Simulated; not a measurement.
# Which metal contacts In2Se2? The Schottky-Mott estimate

If a metal and one layer of In2Se2 lined up by their vacuum levels alone, the barrier for electrons would be the work function less the affinity, and that for holes the ionisation energy less the work function. What does that give for common contact metals?

How it was computed: unnamed code, plane waves with PAW datasets (the program's set soft_2), PBE. Layers: cell and atoms relaxed with a dispersion term, band edges read against the vacuum level. Here the gap is 1.63 eV, the ionisation energy 5.99 eV and the affinity 4.36 eV. Metals: relaxed slabs of 7 layers at the tabulated experimental lattice constant, Fermi-Dirac smearing of 0.1 eV, Ni with spin. Labels allow 0.1 eV either way.

Results:

```
   metal  work function (eV)  barrier for electrons (eV)  barrier for holes (eV)               by the rule
Sc(0001)                3.59                       −0.77                    2.40  no barrier for electrons
 Al(111)                4.03                       −0.33                    1.96  no barrier for electrons
Hf(0001)                4.33                       −0.03                    1.66    at the conduction edge
Ti(0001)                4.37                        0.01                    1.62    at the conduction edge
 Ag(111)                4.49                        0.13                    1.50         favours electrons
 Mo(110)                4.56                        0.20                    1.43         favours electrons
 Cu(111)                4.82                        0.46                    1.17         favours electrons
  W(110)                4.84                        0.48                    1.15         favours electrons
Ru(0001)                5.01                        0.65                    0.98         favours electrons
 Ni(111)                5.06                        0.70                    0.93         favours electrons
 Pd(111)                5.24                        0.88                    0.75                   mid-gap
 Au(111)                5.27                        0.91                    0.72                   mid-gap
 Pt(111)                5.71                        1.35                    0.28             favours holes
```

**Answer.** By the rule the Fermi level lies over the conduction edge for 3, inside the gap for 10 and under the valence edge for 0 of the 13 metals. The middle of the gap lies 5.18 eV under the vacuum level: metals with a smaller work function favour electrons, those with a larger one holes. Worked for Cu(111): 4.82 − 4.36 = 0.46 eV and 5.99 − 4.82 = 1.17 eV, which add up to the gap, 1.63 eV.

Caveats: This is the limit without any interaction. A real contact lowers the metal's work function by compressing its electron tail, moves charge and can pin the Fermi level, so barriers at bonded contacts depend far less on the metal; van der Waals contacts come nearer to the rule. The layer is built from a prototype, and its stability was not tested. PBE gaps usually lie under quasiparticle gaps, which makes the two barriers together too small, and a missing barrier can be an artefact of that. Spin-orbit coupling is left out. The table is a selection: not every member that was run is listed.

Wall times in the study that this comes from, which may hold more runs than are used here, on shared hosts:

| run | level | formula | atoms | k-mesh | cutoff | hardware | runs | wall time |
| --- | --- | --- | --- | --- | --- | --- | --- | --- |
| cell relaxation | PBE-D3(BJ) | InSe | 4 | 12×12×1 | 420 eV | 2 threads of Arm Neoverse V1 | 1 | 2.4 min |
| SCF, bands and DOS | PBE-D3(BJ) | InSe | 4 | 12×12×1 | 420 eV | 2 threads of Arm Neoverse V1 | 1 | 26 s |
| SCF and bands | PBE-D3(BJ) | InSe | 4 | 12×12×1 | 420 eV | 2 threads of Arm Neoverse V1 | 2 | 28 to 30 s each |
| SCF | PBE | Sc | 7 | 14×14×1 | 420 eV to 1350 eV | 2 threads of Intel Xeon 6975P-C (Granite Rapids) | 3 | 40 s to 3.2 min each |
| SCF | LDA | Sc | 7 | 14×14×1 | 420 eV to 1061.2 eV | 2 threads of Intel Xeon 6975P-C (Granite Rapids) | 2 | 42 s to 3.1 min each |
| SCF | PBEsol | Sc | 7 | 14×14×1 | 420 eV | 2 threads of Intel Xeon 6975P-C (Granite Rapids) | 1 | 42 s |
| SCF | RPBE | Sc | 7 | 14×14×1 | 420 eV | 2 threads of Intel Xeon 6975P-C (Granite Rapids) | 1 | 43 s |
| SCF | r2SCAN | Sc | 7 | 14×14×1 | 500 eV | 2 threads of Intel Xeon 6975P-C (Granite Rapids) | 1 | 67 s |
| relaxation of atoms | PBE | Sc | 7 | 14×14×1 | 420 eV | 2 threads of Intel Xeon 6975P-C (Granite Rapids) | 1 | 50 s |
| SCF | PBE | Al | 7 | 16×16×1 | 420 eV to 570 eV | 2 threads of Arm Neoverse V2 | 3 | 8.6 to 12 s each |
| SCF | LDA | Al | 7 | 16×16×1 | 420 eV to 598.7 eV | 2 threads of Arm Neoverse V2 | 2 | 8.1 to 12 s each |
| SCF | PBEsol | Al | 7 | 16×16×1 | 420 eV | 2 threads of Arm Neoverse V2 | 1 | 7.6 s |
| SCF | RPBE | Al | 7 | 16×16×1 | 420 eV | 2 threads of Arm Neoverse V2 | 1 | 7.6 s |
| SCF | r2SCAN | Al | 7 | 16×16×1 | 500 eV | 2 threads of Arm Neoverse V2 | 1 | 16 s |
| relaxation of atoms | PBE | Al | 7 | 16×16×1 | 420 eV | 2 threads of Arm Neoverse V2 | 1 | 13 s |
| SCF | PBE | Hf | 7 | 15×15×1 | 420 eV to 1230 eV | 4 threads of Intel Xeon 6975P-C (Granite Rapids) | 3 | 51 s to 2.9 min each |
| SCF | LDA | Hf | 7 | 15×15×1 | 420 eV to 789.1 eV | 4 threads of Intel Xeon 6975P-C (Granite Rapids) | 2 | 45 to 48 s each |
| SCF | PBEsol | Hf | 7 | 15×15×1 | 420 eV | 4 threads of Intel Xeon 6975P-C (Granite Rapids) | 1 | 49 s |
| SCF | RPBE | Hf | 7 | 15×15×1 | 420 eV | 4 threads of Intel Xeon 6975P-C (Granite Rapids) | 1 | 49 s |
| SCF | r2SCAN | Hf | 7 | 15×15×1 | 500 eV | 4 threads of Intel Xeon 6975P-C (Granite Rapids) | 1 | 85 s |
| relaxation of atoms | PBE | Hf | 7 | 15×15×1 | 420 eV | 4 threads of Intel Xeon 6975P-C (Granite Rapids) | 1 | 2.8 min |
| SCF | PBE, spin-orbit | Hf | 7 | 15×15×1 | 420 eV | 4 threads of Intel Xeon 6975P-C (Granite Rapids) | 1 | 5.3 min |
| SCF | PBE | Ti | 7 | 16×16×1 | 420 eV to 1230 eV | 2 threads of Arm Neoverse N1 | 3 | 63 s to 7.6 min each |
| SCF | LDA | Ti | 7 | 16×16×1 | 420 eV to 1142.9 eV | 2 threads of Arm Neoverse N1 | 2 | 63 s to 6.5 min each |
| SCF | PBEsol | Ti | 7 | 16×16×1 | 420 eV | 2 threads of Arm Neoverse N1 | 1 | 62 s |
| SCF | RPBE | Ti | 7 | 16×16×1 | 420 eV | 2 threads of Arm Neoverse N1 | 1 | 60 s |
| SCF | r2SCAN | Ti | 7 | 16×16×1 | 500 eV | 2 threads of Arm Neoverse N1 | 1 | 2.1 min |
| relaxation of atoms | PBE | Ti | 7 | 16×16×1 | 420 eV | 2 threads of Arm Neoverse N1 | 1 | 3.1 min |
| SCF | PBE | various | 7 | 16×16×1 to 18×18×1 | 420 eV to 1800 eV | 4 threads of Arm Neoverse N1 | 24 | 37 s to 23 min each |
| SCF | LDA | various | 7 | 16×16×1 to 18×18×1 | 420 eV to 1251.7 eV | 4 threads of Arm Neoverse N1 | 16 | 36 s to 5.9 min each |
| SCF | PBEsol | various | 7 | 16×16×1 to 18×18×1 | 420 eV | 4 threads of Arm Neoverse N1 | 8 | 37 s to 1.7 min each |
| SCF | RPBE | various | 7 | 16×16×1 to 18×18×1 | 420 eV | 4 threads of Arm Neoverse N1 | 8 | 36 s to 1.7 min each |
| SCF | r2SCAN | various | 7 | 16×16×1 to 18×18×1 | 500 eV | 4 threads of Arm Neoverse N1 | 8 | 73 s to 3.1 min each |
| relaxation of atoms | PBE | various | 7 | 16×16×1 to 18×18×1 | 420 eV | 4 threads of Arm Neoverse N1 | 8 | 82 s to 4.4 min each |
| SCF | PBE, spin-orbit | various | 7 | 16×16×1 to 17×17×1 | 420 eV | 4 threads of Arm Neoverse N1 | 7 | 4.8 to 13 min each |
| SCF | PBE, spin-polarised | Ni | 7 | 19×19×1 | 420 eV to 1400 eV | 4 threads of Arm Neoverse N1 | 2 | 2.9 to 15 min each |
| SCF | LDA, spin-polarised | Ni | 7 | 19×19×1 | 420 eV to 1333.4 eV | 4 threads of Arm Neoverse N1 | 2 | 3.7 to 14 min each |
| SCF | PBEsol, spin-polarised | Ni | 7 | 19×19×1 | 420 eV | 4 threads of Arm Neoverse N1 | 1 | 2.9 min |
| SCF | RPBE, spin-polarised | Ni | 7 | 19×19×1 | 420 eV | 4 threads of Arm Neoverse N1 | 1 | 2.8 min |
| SCF | r2SCAN, spin-polarised | Ni | 7 | 19×19×1 | 500 eV | 4 threads of Arm Neoverse N1 | 1 | 34 min |
| relaxation of atoms | PBE, spin-polarised | Ni | 7 | 19×19×1 | 420 eV | 4 threads of Arm Neoverse N1 | 1 | 4.9 min |

[Logs are printed without paths, hosts, clocks, repeated set-up lines and the standing remarks that a program may print on its own settings, such as how far it seeks lower states.]
